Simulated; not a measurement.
# KLiF3 (built on the sites of a database entry of KAgF3): phonon inputs changed, part 2 of 2

Wanted: the effect of changed and faulty phonon settings on KLiF3 (built on the sites of a database entry of KAgF3).

DFT LDA, scalar-relativistic, plane waves, PAW.

So far, highest frequency on the path or at a solved wavevector (cm⁻¹): step 3 (the dispersion) 462.

The structure was built from a prototype and need not be the compound's stable phase.

## Step 5: Test: Methfessel-Paxton smearing 0.05 eV

The change under test: Methfessel-Paxton smearing 0.05 eV. Smearing changes how the states near the Fermi level or the gap screen a displacement.

Contents of input.yaml:

```yaml
crystal:
  lattice:
    - [2.6352098271, -2.7640039222, 0.0]
    - [2.6352098271, 2.7640039222, 0.0]
    - [0.0, 0.0, 3.8230002239]
  atoms:
    - { symbol: K, position: [0.0, 0.0, 0.5] }
    - { symbol: Li, position: [0.5, 0.5, 0.0] }
    - { symbol: F, position: [0.5, 0.0, 0.0] }
    - { symbol: F, position: [0.0, 0.5, 0.0] }
    - { symbol: F, position: [0.5, 0.5, 0.5] }
kpoints:
  mp_grid: { grid: [12, 12, 12] }
hamiltonian:
  xc: lda
scf:
  occupations: { method: methfessel_paxton, width: 0.05 }
output:
  eigenvalues: true
phonons:
  method: dfpt
  qmesh: [2, 2, 2]
  temperatures: { t_max: 1000, t_step: 50 }
  qpath:
    path:
      - [[0.0, 0.0, 0.0], [-0.5, 0.5, 0.0], [-0.47724435, 0.52275565, 0.0]]
      - [[0.47724435, 0.47724435, 0.0], [0.0, 0.0, 0.0], [0.0, 0.0, 0.5], [0.47724435, 0.47724435, 0.5]]
      - [[-0.47724435, 0.52275565, 0.5], [-0.5, 0.5, 0.5], [-0.5, 0.5, 0.0]]
      - [[0.0, 0.0, 0.0], [0.0, 0.5, 0.0], [0.0, 0.5, 0.5], [0.0, 0.0, 0.5], [-0.5, 0.5, 0.5]]
    npoints: 10
```

On the command line:

```sh
$ dft run input.yaml --threads 8 --pin off --max-ram 14336MiB --backend cpu --events-out ev --progress --plain --runs-dir out
```

Numbers of over 12 decimals in the logs are rounded to 6 here.

Output:

```text
Engine: dft, x86_64-unknown-linux-gnu
Pseudopotentials: kind: paw
Pseudopotential: K, paw, valence charge 9, recommended cutoff 420 eV (normal), K.paw
Pseudopotential: Li, paw, valence charge 3, recommended cutoff 420 eV (normal), Li.paw
Pseudopotential: F, paw, valence charge 7, recommended cutoff 420 eV (normal), F.paw
Functional definition: SPW92
  exchange = slater_x
  correlation = pw_c
Crystal: 5 atoms, lattice volume = 55.691 Å³
Basis set: ecut = 420 eV, 1081 PW (Γ), exchange–correlation on 54×54×54 points (8 copies of the dense FFT grid, shifted against one another)
Bands: 22, of which v1, the nominal top of the filled ones, is band 17 counted from 1 (16 counted from 0)
Symmetry: 8 space group operations
k-points: 301 of 1728
Non-local potential: K, projectors of the file, l = 0: 3, l = 1: 2, l = 2: 2
Non-local potential: Li, projectors of the file, l = 0: 3, l = 1: 2, l = 2: 1
Non-local potential: F, projectors of the file, l = 0: 2, l = 1: 2, l = 2: 1
PAW form: soft (Blöchl's): semilocal exchange-correlation on the pseudo side does not see the compensation charge
PAW frozen core: K, regenerated for the run's functional, and the local potential with it (the file was generated under x = pbe(κ = 0.804, μ = 0.219515), c = pbe(β = 0.066725))
PAW frozen core: F, regenerated for the run's functional, and the local potential with it (the file was generated under x = pbe(κ = 0.804, μ = 0.219515), c = pbe(β = 0.066725))
PAW one-centre angular grid: K, 110 points (default); XC on 64 Gauss nodes
PAW one-centre angular grid: Li, 110 points (default); XC on 64 Gauss nodes
PAW one-centre angular grid: F, 110 points (default); XC on 64 Gauss nodes
Initial density: superposition of atomic densities (neutral atoms: chi_scale 0, normalization atom), corrected by the library's trained network
Initial wavefunctions: pseudopotential atomic-orbital guess
Functional: x = slater, c = lda
SCF iter   1: F=—  HF=-4082.084217 eV  |F-HF|=—  |Δ(HF+E_count)|=         —  Δρ=2.41e-2  dr2=1.92e-1  ethr=1.77e-3  ⟨swp⟩=5.3  Hψ=29884  notcnv=0
preconditioner: auto → LDOS  [metal: Δε(μ)=0.000 eV  Ē_g=18.745 eV  σ=0.050 eV  W_gap=0.01  n_scr=18 (ndim 8)  ℏωp=27.7 eV  f_vac=0.016  D(μ)=12.15/eV (n_scr^D=242)  β→1.0]
SCF iter   2: F=—  HF=-4082.033126 eV  |F-HF|=—  |Δ(HF+E_count)|=   5.11e-2  S|Δr|=    0.00e0  Δρ=1.73e-2  dr2=6.87e-2  ethr=5.83e-4  ⟨swp⟩=2.9  Hψ=15107  notcnv=0  defer=301
preconditioner: auto → Kerker (q_TF=auto, 2.500 Å⁻¹)  [metal: Δε(μ)=0.001 eV  Ē_g=18.807 eV  σ=0.050 eV  W_gap=0.01  n_scr=18 (ndim 8)  ℏωp=27.7 eV  f_vac=0.009  D(μ)=14.10/eV (n_scr^D=272)  β→0.5]
SCF iter   3: F=—  HF=-4082.045065 eV  |F-HF|=—  |Δ(HF+E_count)|=   1.19e-2  S|Δr|=    0.00e0  Δρ=3.21e-2  dr2=4.09e-1  ethr=2.08e-4  ⟨swp⟩=2.2  Hψ=10888  notcnv=0  defer=301  recentre
SCF iter   4: F=—  HF=-4082.022980 eV  |F-HF|=—  |Δ(HF+E_count)|=   2.21e-2  S|Δr|=    0.00e0  Δρ=5.07e-3  dr2=1.36e-2  ethr=2.08e-4  ⟨swp⟩=2.0  Hψ=7364  notcnv=0  defer=299
SCF iter   5: F=—  HF=-4082.021491 eV  |F-HF|=—  |Δ(HF+E_count)|=   1.49e-3  S|Δr|=    0.00e0  Δρ=2.39e-3  dr2=1.55e-3  ethr=4.13e-5  ⟨swp⟩=1.4  Hψ=7517  notcnv=0  defer=294
SCF iter   6: F=—  HF=-4082.021167 eV  |F-HF|=—  |Δ(HF+E_count)|=   3.24e-4  S|Δr|=    0.00e0  Δρ=4.90e-4  dr2=1.26e-4  ethr=4.70e-6  ⟨swp⟩=1.0  Hψ=6690  notcnv=0  defer=294
SCF iter   7: F=—  HF=-4082.021135 eV  |F-HF|=—  |Δ(HF+E_count)|=   3.26e-5  S|Δr|=    0.00e0  Δρ=1.83e-4  dr2=1.48e-5  ethr=3.81e-7  ⟨swp⟩=1.2  Hψ=7112  notcnv=0  defer=293
SCF iter   8: F=—  HF=-4082.021129 eV  |F-HF|=—  |Δ(HF+E_count)|=   5.93e-6  S|Δr|=    0.00e0  Δρ=9.58e-5  dr2=3.73e-6  ethr=4.48e-8  ⟨swp⟩=1.6  Hψ=7739  notcnv=0  defer=293
SCF iter   9: F=—  HF=-4082.021128 eV  |F-HF|=—  |Δ(HF+E_count)|=   6.44e-7  S|Δr|=    0.00e0  Δρ=3.34e-5  dr2=4.22e-7  ethr=1.13e-8  ⟨swp⟩=1.0  Hψ=6360  notcnv=0  defer=294
SCF iter  10: F=—  HF=-4082.021128 eV  |F-HF|=—  |Δ(HF+E_count)|=   1.68e-7  S|Δr|=    0.00e0  Δρ=1.32e-5  dr2=6.01e-8  ethr=1.28e-9  ⟨swp⟩=2.8  Hψ=10585  notcnv=0  defer=293
SCF iter  11: F=—  HF=-4082.021128 eV  |F-HF|=—  |Δ(HF+E_count)|=   1.78e-8  S|Δr|=    0.00e0  Δρ=2.04e-6  dr2=1.98e-9  ethr=1.82e-10  ⟨swp⟩=2.2  Hψ=11102  notcnv=0  defer=294
SCF iter  12: F=—  HF=-4082.021128 eV  |F-HF|=—  |Δ(HF+E_count)|=  1.36e-12  S|Δr|=    0.00e0  Δρ=1.43e-6  dr2=4.60e-10  ethr=6.00e-12  ⟨swp⟩=2.1  Hψ=9051  notcnv=0  defer=294
SCF iter  13: F=—  HF=-4082.021128 eV  |F-HF|=—  |Δ(HF+E_count)|=  9.09e-13  S|Δr|=    0.00e0  Δρ=4.61e-7  dr2=8.14e-11  ethr=1.40e-12  ⟨swp⟩=2.2  Hψ=9041  notcnv=0  defer=294
SCF iter  14: F=-4082.021128 eV  HF=-4082.021128 eV  |F-HF|=2.73e-12  |Δ(HF+E_count)|=  9.09e-13  S|Δr|=    0.00e0  Δρ=1.44e-7  dr2=4.39e-12  ethr=1.00e-12  ⟨swp⟩=8.0  Hψ=31501  notcnv=0
SCF 1 converged in 14 iterations: F = -4082.021128 eV  dr2 = 4.39e-12
[...]
phonons: the bands overlap, so this run is a metal and interpolates without the dipole-dipole term. If the crystal is really an insulator or semiconductor, its LO-TO splitting is missing
NSCF: frozen V_eff on 301 k-points
NSCF: frozen V_eff on 518 k-points
DFPT response loops at q = (0, 0, 0) (fractional): preconditioner auto → Kerker (q_TF=auto, 2.500 Å⁻¹) (partly filled bands, converged f_vac=0.010); β = 1.00, the filter's whole step (`scf.mixing.beta` (0.50) is not read by the response loops under this deck's `scf.mixing.preconditioner`; to damp them name `kerker` or `kerker_dos`, under which they read `scf.mixing.beta`, and type it under 1.00, their step now; both keys bind the ground state too); Broyden in place of MSR1
NSCF: frozen V_eff on 1036 k-points
DFPT response loops at q = (0, 0, -0.5) (fractional): mixed as the last ones told, above
NSCF: frozen V_eff on 1036 k-points
DFPT response loops at q = (0, -0.5, 0) (fractional): mixed as the last ones told, above
NSCF: frozen V_eff on 1036 k-points
DFPT response loops at q = (0, -0.5, -0.5) (fractional): mixed as the last ones told, above
NSCF: frozen V_eff on 1036 k-points
DFPT response loops at q = (-0.5, -0.5, 0) (fractional): mixed as the last ones told, above
NSCF: frozen V_eff on 1036 k-points
DFPT response loops at q = (-0.5, -0.5, -0.5) (fractional): mixed as the last ones told, above
```

Run time: 4 min. Hardware: 8 threads of Intel Xeon 6975P-C (Granite Rapids), shared host; peak memory 1.9 GiB.

The run was cut off at the time limit after its SCF cycle had converged; no result of it is taken.

The program's message: “Warning: RAYON_”

## Step 6: What came out

| Property | Result |
| --- | --- |
| highest optical mode at the zone centre (no LO-TO term), base | 462 cm⁻¹ |
| lowest optical zone-centre mode, base | 153 cm⁻¹ |

**Reading.** With Raman on, field off the run was refused at the start: Raman tensors without the field response. With Methfessel-Paxton smearing 0.05 eV the run was stopped at its time limit after 240 s, which says nothing on the setting. The q mesh stands for a supercell only 7.6 Å across, so branches between the solved wavevectors are rough. With no gap, or one that is small against the smearing, the frequencies hang on the k mesh and the smearing, most of all near Kohn anomalies. The phonon runs are without spin polarisation, although the cell has an odd electron count. The starting cell was built on a prototype and not taken from a measurement, so the phase need not exist. These are harmonic frequencies at zero temperature: anharmonic shifts, linewidths and thermal expansion are left out.

[Logs are printed without paths, hosts, clocks, repeated set-up lines and the standing remarks that a program may print on its own settings, such as how far it seeks lower states.]

[Hosts, paths, dates, database ids (printed as entryN), source tags and the programs' standing remarks are cut or masked in the printed files.]
